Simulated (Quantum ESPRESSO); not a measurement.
# Energy and gap at +3 % biaxial strain: Ga2S2, 1 layer

Method. Quantum ESPRESSO 7.5 driven by ASE, PBE, GBRV ultrasoft, ESM (bc1); atomic heights clamped; cell area 11.403 Å² at zero strain.

| strain (%) | energy (meV a cell) | gap on the mesh (eV) |
| --- | --- | --- |
| −3 | 96.92 | 2.635 |
| −1.5 | 23.75 | 2.556 |
| 0 | 0.00 | 2.363 |
| +1.5 | 19.62 | 2.095 |

To predict: What are energy and gap at +3 %, and how stiff is the sheet?

By hand: About zero, E'' = (23.75 + 19.62 − 2 × 0.00)/1.5² = 19.28 meV per %² and E' = (19.62 − 23.75)/3 = −1.38 meV per %. With E = A K ε², where K = (C11 + C22)/2 + C12 (C11 + C12 for a hexagonal sheet), K = 19.28 × 10/(2 × 11.403) × 16.02 = 135 N/m. The parabola gives E(+3 %) = 0.00 + 3 × (−1.38) + 4.5 × 19.28 = 82.6 meV. Continuing the last slope, the gap is 2 × 2.095 − 2.363 = 1.827 eV.

What the calculation gave: E = 77.1 meV and the gap 1.849 eV. The parabola misses by +5.5 meV, too high, since bonds soften under tension. The gap's line misses by −0.022 eV.

Caveats: Clamped heights stiffen sheets with several planes. Semilocal gap, no spin-orbit coupling.

Run time: 8.2 min on 2 MPI ranks of Arm Neoverse V1, shared host (Quantum ESPRESSO, whole script of 5 runs, PBE, GaS, k-mesh 12×12×1, cutoff 40 Ry).
